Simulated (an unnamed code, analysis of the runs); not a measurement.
## SiH2(OSiH2)1 chain with amine ends, between Au electrodes: current against bias, fitted and tested on a withheld row

System: SiH2(OSiH2)1 chain with amine ends, between Au electrodes, 74 Au, 2 N, 2 Si, 1 O and 8 H in the cell. Electrodes: Au; the apex atoms were set 9.313 Å apart; the free molecule is N[SiH2]O[SiH2]N. Cell as run: a = 8.825, b = 8.825, c = 30.593 Å, angles 90.0, 90.0, 60.0°, 87 atoms.

Method: DFT PBE, plane waves, PAW; relaxation of a junction, electrodes held but for their tips; Landauer integrals over the computed T(E), interpolated linearly between its energies (unnamed code). Semilocal functionals put a molecule's frontier levels too near the Fermi level, so conductances off resonance usually come out too high. The mesh of 4 × 4 points across the current is coarse: where the lead's channel count steps, T(E) can show bumps that belong to the mesh. Spin-orbit coupling is left out, which matters for the bands of heavy atoms.

Current from the zero-bias T(E). The two levels move by half the bias each and T(E) is held rigid.

The table, with one value held back:

| bias (V) | current (μA) |
| --- | --- |
| 0 | 0.00000 |
| 0.1 | 0.00682 |
| 0.2 | 0.01373 |
| 0.3 | 0.02082 |
| 0.4 | 0.02825 |
| 0.5 | 0.03577 |
| 0.6 | 0.04279 |
| 0.7 | ? |
| 0.8 | 0.05563 |

**Question.** What current should the row at bias = 0.7 V hold? Fit a suitable law to the other rows.

**Law.** With a transmission fixed at zero bias and a window split evenly, the current is odd in the bias: the first term is the conductance and the next ones follow the change of the transmission across the window. In symbols, I = c1 V + c3 V³ + c5 V⁵, with current in μA.

**Fit.** Least squares on 7 rows gives c1 = 0.0681752, c3 = 0.0186502 and c5 = -0.0258616.

| bias (V) | computed | fit | computed − fit |
| --- | --- | --- | --- |
| 0.1 | 0.00682 | 0.006836 | -0.000016 |
| 0.2 | 0.01373 | 0.013776 | -0.000046 |
| 0.3 | 0.02082 | 0.020893 | -0.000073 |
| 0.4 | 0.02825 | 0.028199 | 0.000051 |
| 0.5 | 0.03577 | 0.035611 | 0.000159 |
| 0.6 | 0.04279 | 0.042923 | -0.000133 |
| 0.8 | 0.05563 | 0.055615 | 0.000015 |

In this fit the linear term is a conductance of 8.8e-4 G₀ (G₀ = 77.48 μS).

**Prediction.** At bias = 0.7 V the law predicts 0.049773 μA. The computed value is 0.04929 μA, 0.000483 below the prediction (1.0 % of it). The row lies between fitted rows, so this is an interpolation. The miss is 5.5 times the rms residual of the fit, 0.000087.

Cost of the run (unnamed code, SCF, transmission and DOS, PBE, Si2H8Au74N2O, 87 atoms, k-mesh 4×4×1, cutoff 420 eV): 7.8 min of wall time on 1 × NVIDIA GB200 (shared by up to 2 runs) with 16 threads of Arm Neoverse V2, shared host.

[Hosts, paths, dates, database ids (printed as entryN), source tags and the programs' standing remarks are cut or masked in the printed files.]
